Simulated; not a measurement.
# La2NCl3 (Ibam): the host for defect calculations

Before any defect goes in: La2NCl3 (Ibam) at rest, and how it screens a charge.

Main program and level: unnamed code; plane-wave PAW DFT, r2SCAN; relaxation of the host's cell and atoms, in the first sound run; inputs show where later runs differ.

### 1. The structure

It takes space group Ibam (No. 72, orthorhombic). The conventional cell has a = 6.943 Å, b = 13.817 Å, c = 6.166 Å, α = 90.00°, β = 90.00°, γ = 90.00°. La has 2 N at 2.36 Å and 6 Cl at 2.91 to 3.40 Å nearest. Nearest to N lie 4 La at 2.36 Å. Nearest to Cl lie 4 La at 3.01 Å and 2 Cl at 3.08 Å. Nearest to Cl lie 4 La at 2.91 to 3.40 Å. Farther neighbours and most contacts between anions are not listed.

### 2. Host cell relaxation

Cell and atoms are relaxed together, until forces and stress fall under their thresholds.

The input, cell/input.yaml:

```yaml
crystal:
  lattice:
    - [-3.4716214, 6.9086571, 3.0828883]
    - [3.4716214, -6.9086571, 3.0828883]
    - [3.4716214, 6.9086571, -3.0828883]
  atoms:
    - { symbol: La, position: [0.59366271, 0.32301457, 0.91667728] }
    - { symbol: La, position: [0.40633729, 0.67698543, 0.08332272] }
    - { symbol: La, position: [0.90633729, 0.82301457, 0.72935185] }
    - { symbol: La, position: [0.09366271, 0.17698543, 0.27064815] }
    - { symbol: "N", position: [0.25, 0.25, 0.0] }
    - { symbol: "N", position: [0.75, 0.75, 0.0] }
    - { symbol: Cl, position: [0.25, 0.75, 0.5] }
    - { symbol: Cl, position: [0.75, 0.25, 0.5] }
    - { symbol: Cl, position: [0.80247844, 0.18683674, 0.98931518] }
    - { symbol: Cl, position: [0.19752156, 0.81316326, 0.01068482] }
    - { symbol: Cl, position: [0.69752156, 0.68683674, 0.3843583] }
    - { symbol: Cl, position: [0.30247844, 0.31316326, 0.6156417] }
basis:
  ecutwfc: 500
  xc_grid: 2
hamiltonian:
  xc: r2scan
kpoints:
  mp_grid: { grid: [6, 6, 6] }
scf:
  occupations: { method: fixed }
  max_iter: 100
relax:
  f_tol: 0.005
  max_steps: 60
  cell: {}
output:
  forces: true
  stress: true
checkpoint:
  write: "../cell.run"
  compress: false
  write_wavefunctions: false
  write_every: 100000
```

Run with:

```bash
dft run input.yaml --threads 4 --pin off --max-ram 6594MiB --backend cpu --events-out ev --progress --plain --runs-dir out
```

Numbers of over 12 decimals in the logs are rounded to 6 here.

The log of the run:

```text
[... repeated set-up lines and file paths are left out, and long positions are rounded to six places ...]
Engine: dft, aarch64-unknown-linux-gnu
Pseudopotentials: kind: paw
Pseudopotential: La, paw, valence charge 11, recommended cutoff 500 eV (meta_gga), La.paw
Pseudopotential: N, paw, valence charge 5, recommended cutoff 500 eV (meta_gga), N.paw
Pseudopotential: Cl, paw, valence charge 7, recommended cutoff 500 eV (meta_gga), Cl.paw
Functional definition: r2SCAN
  parameter k0 = 0.174
  parameter k1 = 0.065
  parameter a1 = 4.9479
  exchange = r2scan_x(k0 = k0, k1 = k1, a1 = a1)
  correlation = r2scan_c
Crystal: 12 atoms, lattice volume = 295.763 Å³
Basis set: ecut = 500 eV, 7499 PW (Γ), exchange–correlation on 128×128×128 points (8 copies of the dense FFT grid, shifted against one another)
Bands: 60, of which v1, the nominal top of the filled ones, is band 48 counted from 1 (47 counted from 0)
Symmetry: 8 space group operations
Space group: Ibam (ITA 72), of the structure as read, at distance tolerance 6.7e-5 Å
k-points: 46 of 216
Non-local potential: La, projectors of the file, l = 0: 3, l = 1: 2, l = 2: 2, l = 3: 3
Non-local potential: N, projectors of the file, l = 0: 2, l = 1: 2, l = 2: 1
Non-local potential: Cl, projectors of the file, l = 0: 2, l = 1: 2, l = 2: 2
PAW form: soft (Blöchl's): semilocal exchange-correlation on the pseudo side does not see the compensation charge
PAW frozen core: La, regenerated for the run's functional (the file was generated under x = pbe(κ = 0.804, μ = 0.219515), c = pbe(β = 0.066725))
PAW frozen core: N, regenerated for the run's functional (the file was generated under x = pbe(κ = 0.804, μ = 0.219515), c = pbe(β = 0.066725))
PAW frozen core: Cl, regenerated for the run's functional (the file was generated under x = pbe(κ = 0.804, μ = 0.219515), c = pbe(β = 0.066725))
PAW one-centre angular grid: La, 974 points (default); XC on 160 Gauss nodes
PAW one-centre angular grid: N, 302 points (default); XC on 160 Gauss nodes
PAW one-centre angular grid: Cl, 302 points (default); XC on 160 Gauss nodes
Initial density: superposition of atomic densities (neutral atoms: chi_scale 0, normalization atom), corrected by the library's trained network
Initial wavefunctions: pseudopotential atomic-orbital guess
Functional: x = r2scan, c = r2scan; τ floored in thin density (d = 2e-4 eV/Å³)
SCF iter   1: F=—  HF=-32359.896855 eV  |F-HF|=—  |Δ(HF+E_count)|=         —  Δρ=8.35e-3  dr2=2.71e-1  dr2_τ=2.26e-1  ethr=1.77e-3  ⟨swp⟩=6.3  Hψ=10738  notcnv=0  defer=425
preconditioner: auto → Resta (q_TF=auto, 2.262 Å⁻¹)  ε∞=3.6  [insulator: Δε(μ)=3.968 eV  Ē_g=12.559 eV  n_scr=52 (ndim 8)  ℏωp=20.3 eV  f_vac=0.036  ε∞_Penn≈3.6]
SCF iter   2: F=—  HF=-32360.085282 eV  |F-HF|=—  |Δ(HF+E_count)|=   1.88e-1  Δρ=4.09e-3  dr2=3.28e-2  dr2_τ=6.90e-3  ethr=2.82e-4  ⟨swp⟩=5.2  Hψ=5994  notcnv=0  defer=457
SCF iter   3: F=—  HF=-32360.079341 eV  |F-HF|=—  |Δ(HF+E_count)|=   5.94e-3  Δρ=1.41e-3  dr2=5.84e-3  dr2_τ=9.50e-4  ethr=3.42e-5  ⟨swp⟩=5.3  Hψ=5220  notcnv=0  defer=367
automatic band count: iteration 3 solves 58 bands in place of 60: the levels show a gap, and the empty bands left out lie too high to hold charge; the band table lists the bands solved (type scf.n_extra_bands for more)
SCF iter   4: F=—  HF=-32360.079133 eV  |F-HF|=—  |Δ(HF+E_count)|=   2.08e-4  Δρ=4.37e-4  dr2=4.35e-4  dr2_τ=3.55e-5  ethr=6.09e-6  ⟨swp⟩=5.0  Hψ=4517  notcnv=0  defer=368
SCF iter   5: F=—  HF=-32360.079257 eV  |F-HF|=—  |Δ(HF+E_count)|=   1.25e-4  Δρ=1.24e-4  dr2=6.54e-5  dr2_τ=3.67e-6  ethr=4.53e-7  ⟨swp⟩=2.6  Hψ=4841  notcnv=0  defer=368
SCF iter   6: F=—  HF=-32360.079398 eV  |F-HF|=—  |Δ(HF+E_count)|=   1.41e-4  Δρ=1.86e-5  dr2=1.11e-6  dr2_τ=1.77e-7  ethr=6.82e-8  ⟨swp⟩=2.0  Hψ=3888  notcnv=0  defer=364
SCF iter   7: F=—  HF=-32360.079399 eV  |F-HF|=—  |Δ(HF+E_count)|=   6.66e-7  Δρ=7.25e-6  dr2=2.67e-7  dr2_τ=1.62e-8  ethr=1.04e-10  ⟨swp⟩=5.0  Hψ=11370  notcnv=0
SCF iter   8: F=-32360.079399 eV  HF=-32360.079399 eV  |F-HF|=9.76e-9  |Δ(HF+E_count)|=   6.52e-9  Δρ=2.06e-6  dr2=1.93e-8  dr2_τ=9.96e-10  ethr=1.04e-10  ⟨swp⟩=4.8  Hψ=9134  notcnv=0
SCF 1 converged in 8 iterations: F = -32360.079399 eV  dr2 = 1.93e-8
  greatest PAW one-centre occupation: 0.967 electrons in one spin orbital (limit 2), on the La atom at site 3 (counted from 0), in its partial waves of l = 0
relax step   1: F+E_penalty+E_count = -32360.07939899 eV  Δ(F+E_penalty+E_count) = +0.000e0 eV  max|allowed force component| = 2.714e-2 eV/Å  Δτ_max = 0.0000 Å  P = +0.226 GPa  Ω = 295.763 Å³  (8 SCF iters, dr2 threshold 1.00e-7 eV, accepted)
[... the SCF cycles and remarks between the steps are left out from here to the last step ...]
relax step   2: F+E_penalty+E_count = -32360.07912828 eV  Δ(F+E_penalty+E_count) = +2.707e-4 eV  max|allowed force component| = 7.772e-2 eV/Å  Δτ_max = 0.0114 Å  P = -0.224 GPa  Ω = 297.198 Å³  energy of the carried Pulay correction = -2.306e-4 eV  (6 SCF iters, dr2 threshold 1.72e-7 eV, rejected (line search))
relax step   3: F+E_penalty+E_count = -32360.08018741 eV  Δ(F+E_penalty+E_count) = -7.884e-4 eV  max|allowed force component| = 6.073e-3 eV/Å  Δτ_max = 0.0056 Å  P = +0.017 GPa  Ω = 296.525 Å³  energy of the carried Pulay correction = -1.226e-4 eV  (8 SCF iters, accepted)
relax step   4: F+E_penalty+E_count = -32360.08028555 eV  Δ(F+E_penalty+E_count) = -9.813e-5 eV  max|allowed force component| = 6.702e-3 eV/Å  Δτ_max = 0.0057 Å  P = -0.013 GPa  Ω = 296.548 Å³  energy of the carried Pulay correction = -1.263e-4 eV  (6 SCF iters, dr2 threshold 2.30e-9 eV, accepted)
relax step   5: F+E_penalty+E_count = -32360.08034389 eV  Δ(F+E_penalty+E_count) = -5.834e-5 eV  max|allowed force component| = 1.369e-3 eV/Å  Δτ_max = 0.0028 Å  P = +0.002 GPa  Ω = 296.394 Å³  energy of the carried Pulay correction = -1.016e-4 eV  (6 SCF iters, dr2 threshold 2.81e-9 eV, accepted)
Initial wavefunctions: pseudopotential atomic-orbital guess (no wavefunctions were taken with the density)
iter 1 solved again at ethr=5.53e-8 eV; its pass at ethr=3.10e-3 eV (dr2=5.31e-5 eV) is discarded
SCF iter   1: F=—  HF=-32360.080311 eV  |F-HF|=—  |Δ(HF+E_count)|=         —  Δρ=9.42e-6  dr2=7.39e-9  dr2_τ=1.08e-8  ethr=5.53e-8  ⟨swp⟩=4.2  Hψ=18712  notcnv=0  defer=460
eigensolver tolerance schedule: the retry pair's looser diagonalisation over-reported the residual by 7174.90 of it (diagonalisation noise at 0.15 of the residual, at the tolerance the schedule requests for it); [...]
SCF iter   2: F=—  HF=-32360.080451 eV  |F-HF|=—  |Δ(HF+E_count)|=   1.40e-4  Δρ=4.78e-6  dr2=2.52e-9  dr2_τ=2.55e-8  ethr=7.70e-12  ⟨swp⟩=3.2  Hψ=6626  notcnv=0  defer=458
SCF iter   3: F=—  HF=-32360.080451 eV  |F-HF|=—  |Δ(HF+E_count)|=   1.90e-8  Δρ=9.96e-7  dr2=2.38e-10  dr2_τ=1.08e-9  ethr=2.62e-12  ⟨swp⟩=2.0  Hψ=4631  notcnv=0  defer=458
SCF iter   4: F=-32360.080451 eV  HF=-32360.080451 eV  |F-HF|=1.82e-11  |Δ(HF+E_count)|=   1.16e-9  Δρ=1.22e-7  dr2=5.07e-11  dr2_τ=7.44e-12  ethr=1.00e-12  ⟨swp⟩=4.3  Hψ=9587  notcnv=0
SCF 6 converged in 4 iterations: F = -32360.080451 eV  dr2 = 5.07e-11
relax step   6: F+E_penalty+E_count = -32360.08045054 eV  Δ(F+E_penalty+E_count) = -1.067e-4 eV  max|allowed force component| = 1.357e-3 eV/Å  Δτ_max = 0.0000 Å  P = +0.002 GPa  Ω = 296.394 Å³  stress off target by 9.37e-3 GPa  SCF on the basis re-selected at this cell (its energy is not comparable with the rows above)  (4 SCF iters)
basis re-selected at this cell: Δ(F+E_penalty+E_count) = -1.067e-4 eV, ΔP = -0.000 GPa vs the last step (what re-selecting the basis moved, of the pressure what is left beyond the Pulay correction that the steps carried, after the strain that the cell walked [...]
SCF converged after 4 iterations
Free energy (F): -32360.080451 eV
Harris-Foulkes:  -32360.080451 eV  (|F-HF|=1.82e-11)
Internal energy: -32360.080451 eV  (E = F + TS)
E sigma→0 (E₀):  -32360.080451 eV
Fermi energy:    6.311178 eV
--- Per-component energies (eV) ---
  E_band       = -344.882366
  E_kinetic    = 1996.195869
  E_local      = -3685.519932  (includes V_loc(G=0)·N_el)
  E_nonlocal   = 639.463065
  E_hartree    = 1254.888014
  E_xc         = -1277.676201
  E_vxc        = -1625.166362  (∫ρ·V_xc dr)
  E_paw        = -26009.198577  (= ΣΔE_a)
  E_vpaw       = -264.414163  (= ΣTr[D̂ρ^β])
  E_aug_tail   = 0.000255  (compensation charges beyond the density's cutoff)
  E_vtau       = 84.782963  (kinetic-family band-sum trace: ∫τ·v_τ [+ j·A + Jᵃ·Aᵃ] dr)
  E_ewald      = -5277.629424
  E_core_change = -0.603520  (= ΣΔE_core)
  E_smearing   = -0.000000  (= −TS)
  E_closure    = -0.000000  (closes the sum)
  Σ components = -32360.080451   (vs F -32360.080451, Δ=0.00e0)
--- Forces (eV/Å), atoms counted from 1 ---
  atom   1  La    -0.00135685    -0.00114767    -0.00000000
  atom   2  La     0.00135685     0.00114767     0.00000000
  atom   3  La    -0.00135685     0.00114767     0.00000000
  atom   4  La     0.00135685    -0.00114767     0.00000000
  atom   5  N      0.00000000     0.00000000     0.00000000
  atom   6  N     -0.00000000     0.00000000     0.00000000
  atom   7  Cl     0.00000000     0.00000000     0.00000000
  atom   8  Cl     0.00000000     0.00000000     0.00000000
  atom   9  Cl     0.00117809    -0.00125136     0.00000000
  atom  10  Cl    -0.00117809     0.00125136     0.00000000
  atom  11  Cl     0.00117809     0.00125136     0.00000000
  atom  12  Cl    -0.00117809    -0.00125136     0.00000000
  max |Σ_I F_I| component: 6.78e-19 eV/Å
--- Stress (GPa, compression-positive) ---
       -0.005520       0.000000       0.000000
        0.000000       0.009370       0.000000
        0.000000       0.000000       0.002838
  P = ⅓ Tr σ = 0.0022 GPa (0.022 kbar)
--- Relaxed structure (5 steps of the walk, 4 accepted, 1 SCFs on fresh bases) ---
  F+E_penalty+E_count = -32360.08045054 eV   max|allowed force component| = 1.357e-3 eV/Å   (the final SCF, on the basis selected at the relaxed cell)
  cell:  # Å, volume = 296.3940 Å³
    - [-3.473943, 6.913862, 3.085078]
    - [3.473943, -6.913862, 3.085078]
    - [3.473943, 6.913862, -3.085078]
  atoms:
    - { symbol: La, position: [0.593732, 0.323036, 0.916768] }
    - { symbol: La, position: [0.406268, 0.676964, 0.083232] }
    - { symbol: La, position: [0.906268, 0.823036, 0.729304] }
    - { symbol: La, position: [0.093732, 0.176964, 0.270696] }
    - { symbol: N, position: [0.25, 0.25, 0] }
    - { symbol: N, position: [0.75, 0.75, 0] }
    - { symbol: Cl, position: [0.250000, 0.75, 0.500000] }
    - { symbol: Cl, position: [0.750000, 0.25, 0.500000] }
    - { symbol: Cl, position: [0.803079, 0.188488, 0.991567] }
    - { symbol: Cl, position: [0.196921, 0.811512, 0.008433] }
    - { symbol: Cl, position: [0.696921, 0.688488, 0.385409] }
    - { symbol: Cl, position: [0.303079, 0.311512, 0.614591] }
```

It took 2 min on 4 threads of Arm Neoverse V2, shared host; peak memory 1.6 GiB.

The steps of the relaxation:

```csv
step,energy less that of the first step (eV),largest force component (eV/Å),pressure (GPa),volume (Å³)
1,0.0000,0.0271,0.23,295.76
2,0.0003,0.0777,-0.22,297.20
3,-0.0008,0.0061,0.02,296.52
4,-0.0009,0.0067,-0.01,296.55
5,-0.0009,0.0014,0.00,296.39
6*,-0.0011,0.0014,0.00,296.39
```

Relaxation steps marked * repeat the geometry before them on a plane-wave basis chosen anew for their cell, so energy and pressure can jump there. Relaxation step 2 was tried and not accepted.

Forces are held to the 8 operations that the run works with; a distortion that breaks them can't arise in this run.

```
conventional cell, symmetrised  before   after  change
                         a (Å)   6.943   6.948  +0.1 %
                         b (Å)  13.817  13.828  +0.1 %
                         c (Å)   6.166   6.170  +0.1 %
              volume (Å³/atom)   24.65   24.70  +0.2 %
```

The atoms that moved most (Å, as changes of fractional coordinates times the final cell):

```
atom      dx      dy     dz  length
 Cl9   0.011   0.008  0.000   0.014
Cl11   0.011  -0.008  0.000   0.014
Cl10  -0.011  -0.008  0.000   0.014
Cl12  -0.011   0.008  0.000   0.014
```

Numbers from this step:

```yaml
pressure: 0.002229 GPa
```

[end of part 1 of 2]

[Logs are printed without paths, hosts, clocks, repeated set-up lines and the standing remarks that a program may print on its own settings, such as how far it seeks lower states.]

[Hosts, paths, dates, database ids (printed as entryN), source tags and the programs' standing remarks are cut or masked in the printed files.]

[Runs of the host that timed out are not shown.]

[For some hosts the program warned that the k-mesh of the response run may be too coarse for force constants and the static dielectric constant; such warnings are not always shown.]
